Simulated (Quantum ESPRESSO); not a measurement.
# Band extrema and thermoelectric coefficients of Ca2SeO (invented, started as CuAu-ordered zincblende), part 5 of 6

Aim: where do the bands of Ca2SeO (invented, started as CuAu-ordered zincblende) have their extrema, how heavy are electrons and holes, and what Seebeck coefficient follows?

Quantum ESPRESSO 7.5; DFT PBEsol, scalar-relativistic, plane waves, GBRV ultrasoft pseudopotentials.

So far, gap on the ground-state mesh (eV): step 2 (a first look on a coarse mesh) 2.18; step 3 (relaxation) 1.83. The relaxed cell has a = 4.569, c = 3.948 Å (conventional setting).

### 6. Bands along a path

Eigenvalues along a path through the zone show the dispersion between the points of the mesh.

A path through the symmetry points, for the eye.

File bands.in:

```
 &control
  verbosity = 'high'
    calculation='bands',
    prefix='x',
    outdir='./tmp',
    pseudo_dir='./pseudo',
 /
 &system
  nbnd = 26
    ibrav=0,
    nat=4,
    ntyp=3,
    ecutwfc=45.0,
    ecutrho=270.0,
    occupations='fixed',
 /
 &electrons
  diago_full_acc = .true.
  diago_thr_init = 1.0d-9
    conv_thr=1.0d-12,
    mixing_beta=0.7,
    electron_maxstep=100,
 /
ATOMIC_SPECIES
 O      15.9990  O.upf
 Se     78.9710  Se.upf
 Ca     40.0780  Ca.upf
CELL_PARAMETERS angstrom
     4.569272254    0.000000000    0.000000000
     0.000000000    4.569272254    0.000000000
     0.000000000    0.000000000    3.947501312
ATOMIC_POSITIONS crystal
 O      0.000000000   0.000000000   0.000000000
 Se     0.500000000   0.500000000   0.500000000
 Ca     0.000000000   0.500000000   0.000000000
 Ca     0.500000000   0.000000000   1.000000000
K_POINTS crystal
 75
   0.000000000  0.000000000  0.000000000 1
   0.000000000  0.062500000  0.000000000 1
   0.000000000  0.125000000  0.000000000 1
   0.000000000  0.187500000  0.000000000 1
   0.000000000  0.250000000  0.000000000 1
   0.000000000  0.312500000  0.000000000 1
   0.000000000  0.375000000  0.000000000 1
   0.000000000  0.437500000  0.000000000 1
      [... 67 more points cut here ...]
```

Started as:

```
$ OMP_NUM_THREADS=1 mpirun -n 4 pw.x -nk 4 -in bands.in > bands.out
```

The log of the run:

```text
[banner, memory and clock lines left out]
Program PWSCF v.7.5

     Atomic positions and unit cell read from directory:
     ./tmp/x.save/

     Message from routine setup:
     using ibrav=0 with symmetry is DISCOURAGED, use correct ibrav instead

     G-vector sticks info

     bravais-lattice index     =            0
     lattice parameter (alat)  =       8.6347  a.u.
     unit-cell volume          =     556.1769 (a.u.)^3
     number of atoms/cell      =            4
     number of atomic types    =            3
     number of electrons       =        32.00
     number of Kohn-Sham states=           26
     kinetic-energy cutoff     =      45.0000  Ry
     charge density cutoff     =     270.0000  Ry
     Exchange-correlation= SLA  PW   PSX  PSC
                           (   1   4  10   8   0   0   0)

     celldm(1)=   8.634673  celldm(2)=   0.000000  celldm(3)=   0.000000
     celldm(4)=   0.000000  celldm(5)=   0.000000  celldm(6)=   0.000000

     crystal axes: (cart. coord. in units of alat)
               a(1) = (   1.000000   0.000000   0.000000 )
               a(2) = (   0.000000   1.000000   0.000000 )
               a(3) = (   0.000000   0.000000   0.863923 )

     reciprocal axes: (cart. coord. in units 2 pi/alat)
               b(1) = (  1.000000  0.000000  0.000000 )
               b(2) = (  0.000000  1.000000  0.000000 )
               b(3) = (  0.000000  0.000000  1.157510 )

     PseudoPot. # 1 for O  read from file:
     ./pseudo/O.upf
     Pseudo is Ultrasoft + core correction, Zval =  6.0
     Using radial grid of  737 points,  5 beta functions with:
                l(1) =   0
                l(2) =   0
                l(3) =   1
                l(4) =   1
                l(5) =   2
     Q(r) pseudized with  8 coefficients,  rinner =    0.900   0.900   0.900
                                                       0.900   0.900

     PseudoPot. # 2 for Se read from file:
     ./pseudo/Se.upf
     Pseudo is Ultrasoft + core correction, Zval =  6.0
     Using radial grid of  877 points,  6 beta functions with:
                l(1) =   0
                l(2) =   0
                l(3) =   1
                l(4) =   1
                l(5) =   2
                l(6) =   2
     Q(r) pseudized with  8 coefficients,  rinner =    1.300   1.300   1.300
                                                       1.300   1.300

     PseudoPot. # 3 for Ca read from file:
     ./pseudo/Ca.upf
     Pseudo is Ultrasoft + core correction, Zval = 10.0
     Using radial grid of  845 points,  6 beta functions with:
                l(1) =   0
                l(2) =   0
                l(3) =   1
                l(4) =   1
                l(5) =   2
                l(6) =   2
     Q(r) pseudized with  8 coefficients,  rinner =    1.500   1.500   1.500
                                                       1.500   1.500

     atomic species   valence    mass     pseudopotential
     O                 6.00    15.99900     O ( 1.00)
     Se                6.00    78.97100     Se( 1.00)
     Ca               10.00    40.07800     Ca( 1.00)

     16 Sym. Ops., with inversion, found

   Cartesian axes

     site n.     atom                  positions (alat units)
         1        O      tau(   1) = (   0.0000000   0.0000000   0.0000000  )
         2        Se     tau(   2) = (   0.5000000   0.5000000   0.4319617  )
         3        Ca     tau(   3) = (   0.0000000   0.5000000   0.0000000  )
         4        Ca     tau(   4) = (   0.5000000   0.0000000   0.8639234  )

   Crystallographic axes

     site n.     atom                  positions (cryst. coord.)
         1        O      tau(   1) = (  0.0000000  0.0000000  0.0000000  )
         2        Se     tau(   2) = (  0.5000000  0.5000000  0.5000000  )
         3        Ca     tau(   3) = (  0.0000000  0.5000000  0.0000000  )
         4        Ca     tau(   4) = (  0.5000000  0.0000000  1.0000000  )

     number of k points=    75
                       cart. coord. in units 2pi/alat
        k(    1) = (   0.0000000   0.0000000   0.0000000), wk =   0.0266667
        k(    2) = (   0.0000000   0.0625000   0.0000000), wk =   0.0266667
        k(    3) = (   0.0000000   0.1250000   0.0000000), wk =   0.0266667
        k(    4) = (   0.0000000   0.1875000   0.0000000), wk =   0.0266667
        k(    5) = (   0.0000000   0.2500000   0.0000000), wk =   0.0266667
        k(    6) = (   0.0000000   0.3125000   0.0000000), wk =   0.0266667
        [...]

                       cryst. coord.
        k(    1) = (   0.0000000   0.0000000   0.0000000), wk =   0.0266667
        k(    2) = (   0.0000000   0.0625000   0.0000000), wk =   0.0266667
        k(    3) = (   0.0000000   0.1250000   0.0000000), wk =   0.0266667
        k(    4) = (   0.0000000   0.1875000   0.0000000), wk =   0.0266667
        k(    5) = (   0.0000000   0.2500000   0.0000000), wk =   0.0266667
        k(    6) = (   0.0000000   0.3125000   0.0000000), wk =   0.0266667
        [...]

     Dense  grid:    41667 G-vectors     FFT dimensions: (  45,  45,  40)

     Smooth grid:    22707 G-vectors     FFT dimensions: (  40,  40,  32)

     Dynamical RAM for                 wfc:       1.12 MB

     Dynamical RAM for     wfc (w. buffer):       1.12 MB

     Dynamical RAM for           str. fact:       1.91 MB

     Dynamical RAM for           local pot:       0.00 MB

     Dynamical RAM for          nlocal pot:       2.90 MB

     Dynamical RAM for                qrad:       3.96 MB

     Dynamical RAM for          rho,v,vnew:       3.76 MB

     Dynamical RAM for           G-vectors:       2.56 MB

     Dynamical RAM for          h,s,v(r/c):       0.12 MB

     Dynamical RAM for          <psi|beta>:       0.03 MB

     Dynamical RAM for                 psi:       2.25 MB

     Dynamical RAM for                hpsi:       2.25 MB

     Dynamical RAM for                spsi:       2.25 MB

     Dynamical RAM for      wfcinit/wfcrot:       2.27 MB

     Dynamical RAM for           addusdens:      30.36 MB

     Check: negative core charge=   -0.000002

     The potential is recalculated from file :
     ./tmp/x.save/charge-density

     Starting wfcs are   28 randomized atomic wfcs

     Band Structure Calculation
     Davidson diagonalization with overlap

     Computing kpt #:     1  of    19 on this pool

     Computing kpt #:     2  of    19 on this pool

     Computing kpt #:     3  of    19 on this pool

     Computing kpt #:     4  of    19 on this pool

     Computing kpt #:     5  of    19 on this pool

     Computing kpt #:     6  of    19 on this pool

     Computing kpt #:     7  of    19 on this pool

     Computing kpt #:     8  of    19 on this pool

     Computing kpt #:     9  of    19 on this pool

     Computing kpt #:    10  of    19 on this pool

     Computing kpt #:    11  of    19 on this pool

     Computing kpt #:    12  of    19 on this pool

     Computing kpt #:    13  of    19 on this pool

     Computing kpt #:    14  of    19 on this pool

     Computing kpt #:    15  of    19 on this pool

     Computing kpt #:    16  of    19 on this pool

     Computing kpt #:    17  of    19 on this pool

     Computing kpt #:    18  of    19 on this pool

     Computing kpt #:    19  of    19 on this pool

     ethr =  1.00E-09,  avg # of iterations = 48.2

     End of band structure calculation

          k = 0.0000 0.0000 0.0000 (  2771 PWs)   bands (ev):

   -32.6417 -32.5293 -14.0132 -14.0132 -13.7907 -13.6720 -13.4891 -13.4891
    -9.0511  -5.5488   4.8373   4.8373   5.4087   6.0668   6.0668   6.2705
     8.0994   9.3598   9.4801   9.7757  10.6845  10.6845  13.1022  13.1022
    13.6329  13.6404

          k = 0.0000 0.0625 0.0000 (  2803 PWs)   bands (ev):

   -32.6406 -32.5303 -14.0129 -14.0098 -13.7894 -13.6730 -13.5011 -13.4928
    -9.0296  -5.5408   4.7821   4.8429   5.4009   5.9711   6.0394   6.2443
     8.1366   9.4177   9.5582   9.8408  10.6984  10.7539  13.0786  13.1262
    13.6261  13.6616

          k = 0.0000 0.1250 0.0000 (  2833 PWs)   bands (ev):

   -32.6373 -32.5334 -14.0117 -13.9997 -13.7857 -13.6760 -13.5351 -13.5036
    -8.9683  -5.5179   4.6313   4.8597   5.3786   5.7249   5.9638   6.1730
     8.2394   9.5846   9.6805  10.1027  10.7396  10.9535  13.0099  13.1941
    13.6025  13.7079

          k = 0.0000 0.1875 0.0000 (  2839 PWs)   bands (ev):

   -32.6319 -32.5385 -14.0086 -13.9837 -13.7798 -13.6810 -13.5863 -13.5206
    -8.8771  -5.4834   4.4213   4.8876   5.3451   5.4038   5.8551   6.0740
     8.3937   9.7797   9.8434  10.5255  10.8057  11.2603  12.9030  13.2947
    13.5719  13.7293

     [... levels at further points cut ...]
          k = 0.5000 0.5000 0.5788 (  2856 PWs)   bands (ev):

   -32.5782 -32.5782 -14.2900 -14.1799 -13.8085 -13.8085 -13.6233 -13.2845
    -8.0060  -5.1777   3.8098   4.1025   4.1025   4.6316   4.7293   4.7293
     9.7942   9.7942  11.3174  11.8740  12.1282  13.1972  13.1972  13.2485
    14.4724  14.4724

     XML data file, pseudopotentials, collected wavefunctions
```

The job ended after 19 s (4 MPI ranks of Intel Xeon Platinum 8375C at 2.90GHz (Ice Lake), shared host; peak memory 0.09 GiB).

Electronic bands along the path, in eV, zero at the Fermi or highest occupied level of the dense run; v1 is the highest filled band, c1 the lowest empty one:

| point | v4 | v3 | v2 | v1 | c1 | c2 | c3 | c4 |
| --- | --- | --- | --- | --- | --- | --- | --- | --- |
| Γ | -0.86 | -0.20 | -0.20 | 0.00 | 1.83 | 3.09 | 3.21 | 3.50 |
| halfway | -1.20 | -0.96 | -0.54 | -0.30 | 2.32 | 3.62 | 3.90 | 4.62 |
| X | -1.14 | -1.07 | -0.94 | -0.54 | 2.93 | 4.12 | 4.77 | 4.93 |
| halfway | -1.38 | -1.31 | -1.28 | -0.66 | 3.52 | 4.40 | 5.22 | 5.58 |
| M | -1.52 | -1.52 | -1.46 | -0.77 | 4.33 | 4.33 | 4.94 | 5.62 |
| halfway | -1.40 | -1.12 | -0.94 | -0.50 | 2.79 | 4.26 | 4.53 | 5.32 |
| Γ | -0.86 | -0.20 | -0.20 | 0.00 | 1.83 | 3.09 | 3.21 | 3.50 |
| halfway | -1.54 | -0.63 | -0.44 | -0.44 | 3.26 | 3.42 | 4.46 | 5.27 |
| Z | -1.68 | -0.97 | -0.59 | -0.59 | 3.45 | 5.63 | 5.63 | 5.78 |
| halfway | -1.59 | -1.22 | -0.71 | -0.48 | 3.86 | 4.99 | 5.37 | 5.57 |
| R | -1.73 | -1.49 | -0.82 | -0.20 | 4.31 | 4.38 | 4.46 | 5.65 |
| halfway | -1.89 | -1.54 | -1.51 | -0.72 | 3.85 | 4.01 | 4.86 | 5.64 |
| A | -2.17 | -1.64 | -1.54 | -1.54 | 3.52 | 3.52 | 5.05 | 5.60 |
| halfway | -1.60 | -1.41 | -1.33 | -0.57 | 3.86 | 4.84 | 4.91 | 5.82 |
| Z | -1.68 | -0.97 | -0.59 | -0.59 | 3.45 | 5.63 | 5.63 | 5.78 |
| jump to X | -1.14 | -1.07 | -0.94 | -0.54 | 2.93 | 4.12 | 4.77 | 4.93 |
| halfway | -1.72 | -1.32 | -0.88 | -0.49 | 4.02 | 4.51 | 4.98 | 4.99 |
| R | -1.73 | -1.49 | -0.82 | -0.20 | 4.31 | 4.38 | 4.46 | 5.65 |
| jump to M | -1.52 | -1.52 | -1.46 | -0.77 | 4.33 | 4.33 | 4.94 | 5.62 |
| halfway | -2.02 | -1.51 | -1.51 | -1.24 | 4.18 | 4.18 | 5.05 | 5.79 |
| A | -2.17 | -1.64 | -1.54 | -1.54 | 3.52 | 3.52 | 5.05 | 5.60 |

On this path the gap is direct, 1.83 eV, with the valence top at Γ and the conduction bottom at Γ.

[end of part 5 of 6]

[Launcher and loader lines and one remark on files are left out of these logs.]

[Logs are printed without paths, hosts, clocks, repeated set-up lines and the standing remarks that a program may print on its own settings, such as how far it seeks lower states.]

[Hosts, paths, dates, database ids (printed as entryN), source tags and the programs' standing remarks are cut or masked in the printed files.]
